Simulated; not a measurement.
# BN (model cell, started as CsCl type): phonons and vibrational spectra, part 2 of 2

Aim: the phonons of BN (model cell, started as CsCl type) at a cell relaxed beforehand at this level. After the zone centre comes a 4×4×4 q mesh on a 20×20×20 k mesh.

DFT PBEsol, scalar-relativistic, plane waves, PAW; PAW set soft_1.

So far. Step 2 (Linear response at the zone centre): Before it was imposed, the acoustic sum rule was missed by 1.7e-5 eV/Å². Small misses are needed for a sound result but don't prove that mesh and cutoff are converged. The lowest optical mode is imaginary, 777.0i cm⁻¹, so the energy falls along it.

The structure was built from a prototype and need not be the compound's stable phase.

## (3) Phonons on a q mesh (continued)

Interpolated from a 4×4×4 q mesh. The phonon branches at the labelled points (cm⁻¹):

```tsv
point	branch 1	branch 2	branch 3	branch 4	branch 5	branch 6
Γ	-777	-777	-777	0	0	0
halfway	-774	-774	-619	-273	-273	353
X	-786	-786	-442	-442	-165	478
halfway	-967	-678	-586	-511	213	468
M	-1311	-700	-649	-649	503	503
halfway	-796	-723	-484	-424	-247	331
Γ	-777	-777	-777	0	0	0
halfway	-630	-630	-630	-361	215	215
R	-182	-182	-182	147	147	147
halfway	-812	-631	-490	-351	285	434
X	-786	-786	-442	-442	-165	478
jump to R	-182	-182	-182	147	147	147
halfway	-704	-522	-522	-462	457	457
M	-1311	-700	-649	-649	503	503
```

The phonon branches as a text plot (rows in cm⁻¹):

```
    466 |     *************                         ******   ****
    390 |   **       *   * **                     **       **
    314 |           *        *             **    ****
    239 |  *              *   *         **** *  *    *    *
    163 | *                    **    ***      ****    *
     88 |*         *           ***  *                     *
     12 |                         **
    -64 |*        *              *  *
   -139 | **    **            * *        **       *    ***
   -215 |      *             * *     **       *****       *
   -290 |   **             ** *              *  *  *      **
   -366 |     *            **          **   **     ***      *
   -442 |     *****          *             *     *    **** ***
   -517 |    *    ***     ****           **       * *  *    **
   -593 |   *       *** ***   *        **   *     ** **       **
   -669 |          **********  *     *** ***        * *      * **
   -744 |******  **          **********            *   **
   -820 |      ****          *                      ******
   -895 |          *       **
   -971 |
  -1047 |           *     *                                   *
  -1122 |            *
  -1198 |                *                                     *
  -1273 |             ***                                       *
         Γ      X      M          Γ            R        X|R     M
```

The phonon density of states has structure finer than the step of the table below, so its rows give means over 50 cm⁻¹, whole bins alone (the curve runs from -1310 to 510 cm⁻¹). Peaks (cm⁻¹: height): -770.0: 0.0133, -630.0: 0.00992, -390.0: 0.00646, 450.0: 0.00948.

Tetrahedra on a 28×28×28 mesh, mean over bins of 20 cm-1. Interpolated from a 4×4×4 q mesh. Table of phonon density of states by wavenumber; means over each step:

wavenumber (cm⁻¹), phonon density of states (1/cm⁻¹/cell) and a bar:
```
    -1250     0.0002 
    -1200     0.0003 
    -1150     0.0004 #
    -1100     0.0005 #
    -1050     0.0006 #
    -1000     0.0008 ##
     -950     0.0010 ###
     -900     0.0015 #####
     -850     0.0028 #########
     -800     0.0061 ####################
     -750     0.0087 ##############################
     -700     0.0064 ######################
     -650     0.0086 #############################
     -600     0.0088 ##############################
     -550     0.0067 #######################
     -500     0.0055 ##################
     -450     0.0052 #################
     -400     0.0060 ####################
     -350     0.0044 ###############
     -300     0.0040 #############
     -250     0.0033 ###########
     -200     0.0026 #########
     -150     0.0020 ######
     -100     0.0013 ####
      -50     0.0010 ###
        0     0.0008 ##
       50     0.0008 ##
      100     0.0008 ##
      150     0.0011 ###
      200     0.0015 #####
      250     0.0021 #######
      300     0.0033 ###########
      350     0.0045 ###############
      400     0.0061 #####################
      450     0.0082 ############################
```

The partial phonon density of states has structure finer than the step of the table below, so its rows give means over 50 cm⁻¹, whole bins alone (the curve runs from -1312 to 527 cm⁻¹). Peaks (cm⁻¹: height): B -768.8: 0.004, -618.4: 0.00691, -410.1: 0.00478, 422.8: 0.00193; N -768.8: 0.0073, 457.5: 0.0072.

Phonopy on the run's constants, 21x21x21 mesh, Gaussian sigma 13.1 cm-1. Interpolated from a 4×4×4 q mesh. Partial phonon density of states against wavenumber; means over each step; values in 1/cm⁻¹/cell:

```tsv
wavenumber (cm⁻¹)	B	N
-1250	0	1.9e-4
-1200	0	3.0e-4
-1150	0	3.4e-4
-1100	0	5.0e-4
-1050	8.7e-6	5.9e-4
-1000	1.7e-5	7.1e-4
-950	3.9e-5	9.1e-4
-900	1.1e-4	0.00146
-850	3.4e-4	0.00236
-800	0.00151	0.00457
-750	0.00320	0.00550
-700	0.00289	0.00351
-650	0.00556	0.00307
-600	0.00619	0.00264
-550	0.00448	0.00221
-500	0.00359	0.00170
-450	0.00412	0.00132
-400	0.00444	0.00145
-350	0.00330	0.00129
-300	0.00286	0.00106
-250	0.00229	0.00107
-200	0.00178	0.00101
-150	0.00134	8.3e-4
-100	7.2e-4	5.0e-4
-50	3.8e-4	2.9e-4
0	5.5e-5	4.5e-5
50	3.7e-4	3.1e-4
100	7.3e-4	6.7e-4
150	6.0e-4	5.3e-4
200	7.2e-4	6.8e-4
250	0.00118	0.00129
300	0.00139	0.00170
350	0.00172	0.00280
400	0.00180	0.00424
450	0.00173	0.00639
500	5.6e-4	0.00189
```

Second derivatives of the energy by pair, one row for each kind of neighbour of each atom listed. Each entry sums the pair over the periodic images of the supercell that the q mesh stands for, and in a polar crystal it holds the long-range dipole part too. Force constants by pair, by row:

```tsv
atom	neighbour	distance (Å)	third of the trace (eV/Å²)	along the pair's line (eV/Å²)
B1	itself	0	-8.366	–
B1	N	1.992	2.033	5.46
B1	B	2.3	-0.4412	-1.889
B1	B	3.253	0.1117	0.1748
B1	N	3.815	-0.0523	-0.1161
B1	B	3.984	-0.5213	-1.468
B1	B	4.6	-0.1207	-0.2127
B1	N	5.013	-0.089	-0.2187
B1	B	5.143	0.062	0.1248
N2	itself	0	-13.61	–
N2	B	1.992	2.033	5.46
N2	N	2.3	-0.827	-9.874
N2	N	3.253	0.9765	2.591
N2	B	3.815	-0.0523	-0.1161
N2	N	3.984	-0.7022	-1.265
N2	N	4.6	-1.202	-0.526
N2	B	5.013	-0.089	-0.2187
N2	N	5.143	0.1407	0.5947
```

Symmetry leaves 10 wavevectors to solve. The lowest mode among them, the acoustic zeros apart, lies at q = (0, -0.5, -0.5) and is imaginary, 1311.2i cm⁻¹, so the energy falls along it.

## (4) Another isotope, element B, natural mass 10.81 amu

An isotope changes the mass and not the force constants, so no new electronic calculation is needed; the shifts show which modes move this element.

The same force constants with the mass of B changed from 10.810 to 10.013 u (phonopy, no LO-TO term). Both lists are sorted by frequency; levels can cross, so a row need not hold one and the same mode. Modes under 3 cm⁻¹ are left out. Isotope shifts, by row:

```tsv
q	rank	natural mass (cm⁻¹)	changed mass (cm⁻¹)
0 0 0	1	-777	-794.3
0 0 0	2	-777	-794.3
0 0 0	3	-777	-794.3
0 0 0.25	1	-774.1	-785.1
0 0 0.25	2	-774.1	-785.1
0 0 0.25	3	-618.6	-634.2
0 0 0.25	4	-272.7	-279.4
0 0 0.25	5	-272.7	-279.4
0 0 0.25	6	352.9	357.6
0 0 -0.5	1	-786.5	-786.5
0 0 -0.5	2	-786.5	-786.5
0 0 -0.5	3	-441.5	-458.8
0 0 -0.5	4	-441.5	-458.8
0 0 -0.5	5	-164.7	-171.1
0 0 -0.5	6	478.1	478.1
0 0.25 0.25	1	-795.9	-806.8
0 0.25 0.25	2	-723.1	-740.8
0 0.25 0.25	3	-483.8	-489.4
0 0.25 0.25	4	-424.2	-434.8
0 0.25 0.25	5	-246.8	-253.5
0 0.25 0.25	6	331.3	336
```

A mode of this element alone would shift by +3.90 %.

## (5) Isotope substitution, element N, natural mass 14.007 amu

The same for N, from 14.01 to 15.00 u.

A mode of this element alone would shift by -3.37 %.

## (6) Results

| Quantity | Value |
| --- | --- |
| space group (within 0.01 Å) | Pm-3m |
| volume per atom | 6.09 Å³ |
| electronic character | no gap on this mesh |
| highest optical mode at the zone centre (no LO-TO term) | -777 cm⁻¹ |
| lowest optical zone-centre mode | -777 cm⁻¹ |
| lowest mode on the q mesh (acoustic modes at Γ apart) | -1311 cm⁻¹ |
| highest frequency on the path or at a solved wavevector | 503 cm⁻¹ |
| imaginary modes on the 4×4×4 q mesh | yes |

What this shows: Modes are clearly imaginary (beyond 10i cm⁻¹) at 10 of the 10 irreducible wavevectors, most at q = (0, -0.5, -0.5) (1311.2i cm⁻¹), so this structure is not a minimum of the energy. The optical modes at Γ form one degenerate level at -777 cm⁻¹ (negative means imaginary). With no gap, or one that is small against the smearing, the frequencies hang on the k mesh and the smearing, most of all near Kohn anomalies. The PAW files were made for PBE and serve the other functionals too. The starting cell was built on a prototype and not taken from a measurement, so the phase need not exist. These are harmonic frequencies at zero temperature: anharmonic shifts, linewidths and thermal expansion are left out.

Cost of the run (DFPT phonons, PBEsol, BN, 2 atoms, k-mesh 20×20×20, cutoff 420 eV, q-mesh 4×4×4): 99 s of wall time on 4 threads of Intel Xeon Platinum 8375C at 2.90GHz (Ice Lake), shared host.

[Logs are printed without paths, hosts, clocks, repeated set-up lines and the standing remarks that a program may print on its own settings, such as how far it seeks lower states.]

[Hosts, paths, dates, database ids (printed as entryN), source tags and the programs' standing remarks are cut or masked in the printed files.]
